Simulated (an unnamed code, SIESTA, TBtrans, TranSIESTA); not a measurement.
# two Rh(100) faces with their outer planes 3.3 Å apart: electron transport

Which level of theory is enough for the transmission of two Rh(100) faces with their outer planes 3.3 Å apart? The current runs along the third cell vector; the first and last atoms are layers of the leads.

Method: PBE, numerical atomic orbitals (DZP), PseudoDojo norm-conserving files converted to PSML; other levels are named step by step, in the first sound run; inputs show where later runs differ, in SIESTA 5.4.2, TranSIESTA 5.4.2, TBtrans 5.4.2 and the unnamed code.

## (1) The starting structure

The cell holds 12 atoms: 12 Rh. Its edges and angles: a = 2.708 Å, b = 2.708 Å, c = 24.365 Å, α = 90.0°, β = 90.0°, γ = 90.0°. Regions: left electrode layer, 4 atoms (4 Rh); scattering region, 4 atoms (4 Rh); right electrode layer, 4 atoms (4 Rh). The structure's axis is c.

As a file:

```xyz
12
Lattice="2.7082 0.0000 0.0000 0.0000 2.7082 0.0000 0.0000 0.0000 24.3650" Properties=species:S:1:pos:R:3 pbc="T T T"
Rh    0.0000    0.0000    0.9575
Rh    1.3541    1.3541    2.8725
Rh    0.0000    0.0000    4.7875
Rh    1.3541    1.3541    6.7025
Rh    0.0000    0.0000    8.6175
Rh    1.3541    1.3541   10.5325
Rh    0.0000    0.0000   13.8325
Rh    1.3541    1.3541   15.7475
Rh    0.0000    0.0000   17.6625
Rh    1.3541    1.3541   19.5775
Rh    0.0000    0.0000   21.4925
Rh    1.3541    1.3541   23.4075
```

## (2) The electrode

The half-infinite leads enter through self-energies, which come from the Hamiltonian of one bulk principal layer. This run also gives the lead's Fermi level, to which the junction is matched.

Contents of ELEC.fdf:

```
SystemLabel ELEC
NumberOfAtoms 4
NumberOfSpecies 1
%block ChemicalSpeciesLabel
  1 45 Rh
%endblock ChemicalSpeciesLabel
LatticeConstant 1.0 Ang
%block LatticeVectors
  2.708219 0.000000 0.000000
  0.000000 2.708219 0.000000
  0.000000 0.000000 7.660000
%endblock LatticeVectors
AtomicCoordinatesFormat Ang
%block AtomicCoordinatesAndAtomicSpecies
  0.000000 0.000000 0.957500 1
  1.354109 1.354109 2.872500 1
  0.000000 0.000000 4.787500 1
  1.354109 1.354109 6.702500 1
%endblock AtomicCoordinatesAndAtomicSpecies
XC.Functional GGA
XC.Authors PBE
PAO.BasisSize DZP
PAO.EnergyShift 0.01 Ry
PAO.SplitNorm 0.15
Mesh.Cutoff 300 Ry
ElectronicTemperature 300 K
Spin non-polarized
MaxSCFIterations 200
SCF.MustConverge true
SCF.DM.Tolerance 0.0001
SCF.H.Tolerance 0.001 eV
SCF.Mixer.Method Pulay
SCF.Mixer.Weight 0.05
SCF.Mixer.History 10
WriteMullikenPop 1
%block kgrid.MonkhorstPack
  10 0 0 0.0
  0 10 0 0.0
  0 0 12 0.0
%endblock kgrid.MonkhorstPack
Diag.ParallelOverK true
TS.HS.Save true
TS.DE.Save true
```

Launch:

```console
> OMP_NUM_THREADS=1 mpirun -n 4 siesta ELEC.fdf > dzp.lead.out
```

The log of the run:

```text
[set-up: chosen lines alone; mixer, timer, moment and ruler lines and repeats of a warning are left out throughout]
                           *  WELCOME TO SIESTA  *
reinit: Reading from file ELEC.fdf
reinit: System Label: ELEC
Semicore shell(s) with  8 electrons included in the valence for Rh
%block PAO.Basis                 # Define Basis set
# WARNING: This information might be incomplete!
Rh                    5                    # Species label, number of l-shells
 n=4   0   1                         # n, l, Nzeta
   2.635
   1.000
 n=5   0   2                         # n, l, Nzeta
   7.297      5.403
   1.000      1.000
 n=4   1   1                         # n, l, Nzeta
   2.985
   1.000
 n=5   1   1                         # n, l, Nzeta
   7.297
   1.000
 n=4   2   2                         # n, l, Nzeta
   4.772      3.173
   1.000      1.000
%endblock PAO.Basis
siesta: System type = bulk
initatomlists: Number of atoms, orbitals, and projectors:      4    76    72
redata: Spin configuration                          = none
redata: Mesh Cutoff                                 =   300.0000 Ry
redata: Max. number of SCF Iter                     =      200
Total number of electrons:    68.000000
siesta: k-grid: Number of k-points = 660
Attempting to read DM from file... Failed...
InitMesh: MESH = 30 x 30 x 80 = 72000
InitMesh: Mesh cutoff (required, used) =   300.000   301.456 Ry
[...]
iscf     Eharris(eV)        E_KS(eV)     FreeEng(eV)     dDmax    Ef(eV) dHmax(eV)
   scf:    1   -12715.189400   -12751.812878   -12751.820788  0.574524 -0.658850  9.559618
   scf:    2   -12756.321262   -12754.105694   -12754.113948  0.080634 -0.942529  8.489667
   scf:    3   -12766.043433   -12762.631668   -12762.645044  0.556795 -3.236822  0.168311
   scf:    4   -12762.632396   -12762.636903   -12762.650064  0.020720 -3.142760  0.201036
   scf:    5   -12762.640704   -12762.639123   -12762.652440  0.011019 -3.223373  0.043402
   scf:    6   -12762.637755   -12762.638800   -12762.652171  0.006038 -3.253246  0.062017
   scf:    7   -12762.639435   -12762.639312   -12762.652623  0.004700 -3.231843  0.014678
   scf:    8   -12762.639330   -12762.639322   -12762.652634  0.000276 -3.233511  0.009654
mix: Pulay -- inversion failed, > SVD [rank/size] 4 / 7
   scf:    9   -12762.639325   -12762.639325   -12762.652643  0.000421 -3.235360  0.002801
   scf:   10   -12762.639325   -12762.639325   -12762.652643  0.000010 -3.235451  0.002589
   scf:   11   -12762.639325   -12762.639325   -12762.652643  0.000006 -3.235525  0.002437
   scf:   12   -12762.639321   -12762.639323   -12762.652644  0.000160 -3.236693  0.000303
   scf:   13   -12762.639324   -12762.639323   -12762.652644  0.000045 -3.236704  0.000196
SCF Convergence by DM+H criterion
max |DM_out - DM_in|         :     0.0000449865
max |H_out - H_in|      (eV) :     0.0001961264
SCF cycle converged after 13 iterations
[...]
siesta: E_KS(eV) =           -12762.6393
[...]
Max    0.000004    constrained
[...]
siesta: Final energy (eV):
siesta:  Band Struct. =   -2079.577976
siesta:       Kinetic =    4214.456297
siesta:       Hartree =    2087.960798
siesta:         Edftu =       0.000000
siesta:       Eso     =       0.000000
siesta:    Ext. field =       0.000000
siesta:         Exch. =   -1934.384037
siesta:         Corr. =    -123.061120
siesta:     Bulk bias =       0.000000
siesta:   Exch.-corr. =   -2057.445157
siesta:  Ion-electron =   -8764.429755
siesta:       Ion-ion =   -8243.181506
siesta:       Ekinion =       0.000000
siesta: D3 dispersion =       0.000000
siesta:         Total =  -12762.639323
siesta:         Fermi =      -3.236704
[...]
WARNING: BASIS_ENTHALPY and BASIS_HARRIS_ENTHALPY files are deprecated. They will be removed in future releases.
[...]
Mulliken Atomic Populations:
Atom #   charge [q] valence [e]  Species
     1    -0.000004   17.000004  Rh
     2     0.000004   16.999996  Rh
     3    -0.000004   17.000004  Rh
     4     0.000004   16.999996  Rh
--------------------
 Total     0.000000
[...]
Job completed
Job completed
```

Wall time 18 s (4 MPI ranks of Arm Neoverse V1, shared host); peak memory 0.68 GiB.

Numbers from this step:

- free energy: -12762.6526 eV
- Fermi energy: -3.237 eV
- orbitals: 76
- largest coupling past the next principal layer: 0 eV

SIESTA lists orbital radii in bohr. The longest on the lead's atoms, 7.30 bohr, is 3.86 Å, so two such orbitals overlap up to 7.72 Å; the nearest atoms of layers two apart are 9.76 Å apart. The projectors of the pseudopotentials let the Hamiltonian reach a little farther than the overlap.

A principal layer may touch only the next one. The stored Hamiltonian has no element past the next layer.

## (3) Self-consistent junction, 0 V, case PBE, DZP

This step: PBE, numerical atomic orbitals (DZP), PseudoDojo norm-conserving files converted to PSML; open system by non-equilibrium Green functions (TranSIESTA 5.4.2).

Now the junction itself. A periodic cycle gives a start, then the density is found from Green functions with open boundaries, summed on a complex contour that starts below the deepest valence shell.

Contents of DEV.fdf:

```
SystemLabel DEV
NumberOfAtoms 12
NumberOfSpecies 1
%block ChemicalSpeciesLabel
  1 45 Rh
%endblock ChemicalSpeciesLabel
LatticeConstant 1.0 Ang
%block LatticeVectors
  2.708219 0.000000 0.000000
  0.000000 2.708219 0.000000
  0.000000 0.000000 24.365000
%endblock LatticeVectors
AtomicCoordinatesFormat Ang
%block AtomicCoordinatesAndAtomicSpecies
  0.000000 0.000000 0.957500 1
  1.354109 1.354109 2.872500 1
  0.000000 0.000000 4.787500 1
  1.354109 1.354109 6.702500 1
  0.000000 0.000000 8.617500 1
  1.354109 1.354109 10.532500 1
  0.000000 0.000000 13.832500 1
  1.354109 1.354109 15.747500 1
  0.000000 0.000000 17.662500 1
  1.354109 1.354109 19.577500 1
  0.000000 0.000000 21.492500 1
  1.354109 1.354109 23.407500 1
%endblock AtomicCoordinatesAndAtomicSpecies
XC.Functional GGA
XC.Authors PBE
PAO.BasisSize DZP
PAO.EnergyShift 0.01 Ry
PAO.SplitNorm 0.15
Mesh.Cutoff 300 Ry
ElectronicTemperature 300 K
Spin non-polarized
MaxSCFIterations 200
SCF.MustConverge true
SCF.DM.Tolerance 0.002
SCF.H.Tolerance 0.03 eV
TS.SCF.DM.Tolerance 0.0001
TS.SCF.H.Tolerance 2.205e-04 Ry
SCF.Mixer.Method Pulay
SCF.Mixer.Weight 0.05
SCF.Mixer.History 10
WriteMullikenPop 1
%block kgrid.MonkhorstPack
  10 0 0 0.0
  0 10 0 0.0
  0 0 2 0.0
%endblock kgrid.MonkhorstPack
%block TS.Elecs
  Left
  Right
%endblock TS.Elecs
%block TS.Elec.Left
  HS ELEC.TSHS
  DM-init bulk
  chemical-potential Left
  semi-inf-direction -A3
  electrode-position 1
  bulk true
  Eta 0.0001 eV
  Out-of-core true
  tbt.Out-of-core false
%endblock TS.Elec.Left
%block TS.Elec.Right
  HS ELEC.TSHS
  DM-init bulk
  chemical-potential Right
  semi-inf-direction +A3
  electrode-position end -1
  bulk true
  Eta 0.0001 eV
  Out-of-core true
  tbt.Out-of-core false
%endblock TS.Elec.Right
%block TS.ChemPots
  Left
  Right
%endblock TS.ChemPots
%block TS.ChemPot.Left
  mu V/2
  contour.eq
    begin
      C-Left
      T-Left
    end
%endblock TS.ChemPot.Left
%block TS.Contour.C-Left
  part circle
  from -100.0 eV + V/2 to -10 kT + V/2
  points 40
  method g-legendre
%endblock TS.Contour.C-Left
%block TS.Contour.T-Left
  part tail
  from prev to inf
  points 10
  method g-fermi
%endblock TS.Contour.T-Left
%block TS.ChemPot.Right
  mu -V/2
  contour.eq
    begin
      C-Right
      T-Right
    end
%endblock TS.ChemPot.Right
%block TS.Contour.C-Right
  part circle
  from -100.0 eV - V/2 to -10 kT - V/2
  points 40
  method g-legendre
%endblock TS.Contour.C-Right
%block TS.Contour.T-Right
  part tail
  from prev to inf
  points 10
  method g-fermi
%endblock TS.Contour.T-Right
TS.Elecs.Neglect.Principal true
TS.Contours.Eq.Pole 2.5 eV
%block TS.Contours.nEq
  neq
%endblock TS.Contours.nEq
%block TS.Contour.nEq.neq
  part line
  from -|V|/2 - 5 kT to |V|/2 + 5 kT
  delta 0.02 eV
  method mid-rule
%endblock TS.Contour.nEq.neq
Diag.ParallelOverK true
SaveElectrostaticPotential true
DM.UseSaveDM true
SolutionMethod transiesta
TS.Voltage 0 eV
TS.SCF.dQ.Converge false
TS.Contours.nEq.Eta 0.005 eV
```

Launch:

```console
> OMP_NUM_THREADS=1 mpirun -n 4 siesta DEV.fdf > dzp.scf0.out
```

The log of the run:

```text
[set-up: chosen lines alone; mixer, timer, moment and ruler lines and repeats of a warning are left out throughout]
                           *  WELCOME TO SIESTA  *
reinit: Reading from file DEV.fdf
reinit: System Label: DEV
Semicore shell(s) with  8 electrons included in the valence for Rh
# WARNING: This information might be incomplete!
siesta: System type = bulk
initatomlists: Number of atoms, orbitals, and projectors:     12   228   216
redata: Spin configuration                          = none
redata: Mesh Cutoff                                 =   300.0000 Ry
redata: Max. number of SCF Iter                     =      200
Total number of electrons:   204.000000
siesta: k-grid: Number of k-points = 116
Electrode: Left has very few k-points in the semi-infinite direction, at least 20 is recommended.
ts: Voltage                                         =    0.0000 Volts
ts: Electronic temperature                          =  300.000000 K
ts: Solution method                                 =    BTD
ts:           >> Electrodes <<
ts: >> Left
ts:   Semi-infinite direction for electrode         = negative wrt. E3
ts:   Chemical shift                                =    0.000000 eV
ts:   Electronic temperature                        =  300.000000 K
ts:   Bulk H, S in electrode region                 =    T
ts: >> Right
ts:   Semi-infinite direction for electrode         = positive wrt. E3
ts:   Chemical shift                                =    0.000000 eV
ts:   Electronic temperature                        =  300.000000 K
ts:   Bulk H, S in electrode region                 =    T
ts:            >> Residual contour <<
ts:    Number of poles                              =   16
ts:          >> Equilibrium contour <<
 Left principal cell is perfect!
 Right principal cell is perfect!
Attempting to read DM, EDM from TSDE file... Failed...
Attempting to read DM from file... Failed...
transiesta: Initialization run using siesta
InitMesh: MESH = 30 x 30 x 256 = 230400
InitMesh: Mesh cutoff (required, used) =   300.000   305.105 Ry
[...]
iscf     Eharris(eV)        E_KS(eV)     FreeEng(eV)     dDmax    Ef(eV) dHmax(eV)
   scf:    1   -38005.811148   -38206.234309   -38206.263857  0.575958 -0.801950 86.234309
   scf:    2   -26880.499487   -34709.101910   -34709.130900  1.368591  0.905340897.519892
   scf:    3   -39197.632133   -38133.071586   -38133.107223  0.881308 -0.876597171.496088
   scf:    4   -38283.046834   -38259.670628   -38259.708218  0.293553 -1.095695 32.609736
   scf:    5   -38265.306799   -38262.833446   -38262.873132  0.074524 -1.413614 40.497544
   scf:    6   -38290.687135   -38284.198614   -38284.237060  0.399531 -3.278966  8.777635
   scf:    7   -38264.032304   -38279.522051   -38279.563780  0.113664 -3.595348 39.849838
   scf:    8   -38285.182709   -38282.792606   -38282.834557  0.017389 -3.659722 27.994169
   scf:    9   -38257.373118   -38279.350888   -38279.389137  0.094861 -3.991401 39.956170
   scf:   10   -38130.218119   -38244.958814   -38244.996947  0.123924 -3.635948 99.051016
   scf:   11   -38292.396444   -38285.718715   -38285.760537  0.079721 -3.842200  9.413191
   scf:   12   -38280.255804   -38283.518983   -38283.561411  0.011317 -3.821735 25.001232
   scf:   13   -38286.184587   -38286.120105   -38286.161376  0.032924 -3.936499  0.307168
   scf:   14   -38286.121145   -38286.120722   -38286.161980  0.000734 -3.936056  0.246155
   scf:   15   -38286.121150   -38286.120954   -38286.162196  0.000502 -3.937697  0.200974
   scf:   16   -38286.121572   -38286.121628   -38286.162698  0.005678 -3.963575  0.213215
   scf:   17   -38286.121891   -38286.121803   -38286.162869  0.001082 -3.967695  0.083447
   scf:   18   -38286.121824   -38286.121841   -38286.162908  0.000322 -3.968061  0.033447
   scf:   19   -38286.121856   -38286.121849   -38286.162914  0.000151 -3.968513  0.025518
SCF Convergence by DM+H criterion
max |DM_out - DM_in|         :     0.0001510997
max |H_out - H_in|      (eV) :     0.0255184394
SCF cycle converged after 19 iterations
[...]
*  WELCOME TO TRANSIESTA  *
[...]
transiesta: Initializing bulk DM in electrodes.
[...]
transiesta: Charge distribution, target =    204.00000
Total charge                  [Q]  :    204.02064
Device                        [D]  :     67.27570
Left                          [E1] :    67.26224
Left                 / device [C1] :     0.74135
Right                         [E2] :    67.26224
Right                / device [C2] :     0.74135
Other                         [O]  :      0.73776
Excess charge                [dQ]  :  2.06406E-02
ts-q:         D        E1        C1        E2        C2         dQ
ts-q:    67.471    67.262     0.784    67.262     0.787  0.304E+00
[...]
iscf     Eharris(eV)        E_KS(eV)     FreeEng(eV)     dDmax    Ef(eV) dHmax(eV)
ts-scf:    1   -48255.323047   -48252.534349   -48252.534349  0.022059 -3.968513  9.084363
ts-q:   558.394    67.262  -470.905    67.262  -517.654 -0.499E+03
ts-scf:    2  7381695.034724  1228057.693135  1228057.693135559.665504 -3.968513**********
[... further lines left out ...]
ts-q:    67.264    67.262     0.737    67.262     0.741  0.483E-02
ts-scf:   18   -48248.898980   -48248.782239   -48248.782239  0.003216 -3.968513  0.298191
ts-q:    67.249    67.262     0.733    67.262     0.729 -0.268E-01
ts-scf:   19   -48247.804344   -48248.312890   -48248.312890  0.004785 -3.968513  0.872423
ts-q:    67.284    67.262     0.746    67.262     0.750  0.423E-01
ts-scf:   20   -48250.452134   -48249.395760   -48249.395760  0.009546 -3.968513  1.250893
ts-q:    67.270    67.262     0.740    67.262     0.740  0.133E-01
ts-scf:   21   -48248.401511   -48248.907179   -48248.907179  0.003835 -3.968513  0.332017
ts-q:    67.259    67.262     0.734    67.262     0.733 -0.116E-01
ts-scf:   22   -48247.944975   -48248.437123   -48248.437123  0.002764 -3.968513  0.315896
ts-q:    67.264    67.262     0.735    67.262     0.736 -0.239E-02
ts-scf:   23   -48248.721090   -48248.576421   -48248.576421  0.001280 -3.968513  0.066824
ts-q:    67.265    67.262     0.737    67.262     0.736  0.647E-03
ts-scf:   24   -48248.686554   -48248.630606   -48248.630606  0.000434 -3.968513  0.016564
ts-q:    67.265    67.262     0.736    67.262     0.736 -0.143E-03
ts-scf:   25   -48248.585122   -48248.608105   -48248.608105  0.000166 -3.968513  0.007287
ts-q:    67.265    67.262     0.736    67.262     0.736 -0.167E-04
ts-scf:   26   -48248.610001   -48248.609015   -48248.609015  0.000148 -3.968513  0.003144
ts-q:    67.265    67.262     0.736    67.262     0.736  0.146E-03
ts-scf:   27   -48248.607884   -48248.608401   -48248.608401  0.000102 -3.968513  0.001851
ts-q:    67.265    67.262     0.736    67.262     0.736  0.242E-04
ts-scf:   28   -48248.600926   -48248.604700   -48248.604700  0.000080 -3.968513  0.003442
ts-q:    67.265    67.262     0.736    67.262     0.736  0.102E-03
ts-scf:   29   -48248.613120   -48248.608887   -48248.608887  0.000091 -3.968513  0.001338
SCF Convergence by DM+H criterion
max |DM_out - DM_in|         :     0.0000912428
max |H_out - H_in|      (eV) :     0.0013376342
     Q(TS) - Q(dev)          :     0.0001018133
SCF cycle converged after 29 iterations
[...]
siesta: E_KS(eV) =           -38286.2266
[...]
Max    0.478925    constrained
[...]
Max    0.478925    constrained
[...]
transiesta: Charge distribution, target =    204.00000
Total charge                  [Q]  :    204.00010
Device                        [D]  :     67.26529
Left                          [E1] :    67.26224
Left                 / device [C1] :     0.73629
Right                         [E2] :    67.26224
Right                / device [C2] :     0.73628
Other                         [O]  :      0.73776
Excess charge                [dQ]  :  1.01813E-04
[...]
siesta: Final energy (eV):
siesta:  Band Struct. =   -6367.098586
siesta:       Kinetic =   12643.748318
siesta:       Hartree =    9654.937247
siesta:         Edftu =       0.000000
siesta:       Eso     =       0.000000
siesta:    Ext. field =       0.000000
siesta:         Exch. =   -5800.998637
siesta:         Corr. =    -368.100956
siesta:     Bulk bias =       0.000000
siesta:   Exch.-corr. =   -6169.099592
siesta:  Ion-electron =  -33208.583633
siesta:       Ion-ion =  -21207.228979
siesta:       Ekinion =       0.000000
siesta: D3 dispersion =       0.000000
siesta:         Total =  -38286.226639
ts:         E-dN  =       0.000000
ts:     Band Stru =   -2120.776143
ts:       Kinetic =    4222.592673
ts:      Ion-elec =  -34749.810235
ts:         Total =  -48248.608887
siesta:         Fermi =      -3.968513
siesta: Atomic forces (eV/Ang):
siesta:      1   -0.000004   -0.000004   -0.000874
siesta:      2    0.000003    0.000003    0.010027
siesta:      3   -0.000004   -0.000004   -0.030318
siesta:      4    0.000003    0.000002    0.083712
siesta:      5   -0.000004   -0.000004    0.344364
siesta:      6    0.000001    0.000001    0.478925
siesta:      7   -0.000002   -0.000002   -0.478596
siesta:      8    0.000003    0.000003   -0.343511
siesta:      9   -0.000004   -0.000004   -0.085056
siesta:     10    0.000003    0.000004    0.030626
siesta:     11   -0.000004   -0.000004   -0.010099
siesta:     12    0.000003    0.000003    0.000802
siesta: ----------------------------------------
siesta:    Tot   -0.000006   -0.000006    0.000000
[...]
WARNING: BASIS_ENTHALPY and BASIS_HARRIS_ENTHALPY files are deprecated. They will be removed in future releases.
[...]
Mulliken Atomic Populations:
Atom #   charge [q] valence [e]  Species
     1    -0.000004   17.000004  Rh
     2    -0.000047   17.000047  Rh
     3     0.000243   16.999757  Rh
     4     0.000544   16.999456  Rh
     5    -0.047408   17.047408  Rh
     6     0.046604   16.953396  Rh
     7     0.046613   16.953387  Rh
     8    -0.047386   17.047386  Rh
     9     0.000535   16.999465  Rh
    10     0.000255   16.999745  Rh
    11    -0.000054   17.000054  Rh
    12     0.000004   16.999996  Rh
--------------------
 Total    -0.000102
[...]
Job completed
Job completed
```

Elapsed: 2.9 min, on 4 MPI ranks; peak memory 0.85 GiB.

Numbers from this step:

```yaml
orbitals: 228
excess_charge_of_the_open_region: 1.02e-4 e
```

The open region is not held to a fixed charge; it ends 1.0e-4 electron over neutrality, which is small.

[end of part 1 of 4]

[Logs are printed without paths, hosts, clocks, repeated set-up lines and the standing remarks that a program may print on its own settings, such as how far it seeks lower states.]

[Hosts, paths, dates, database ids (printed as entryN), source tags and the programs' standing remarks are cut or masked in the printed files.]

[The hand estimate by Mott's formula is printed only where it lies within 25 % of the full integral.]
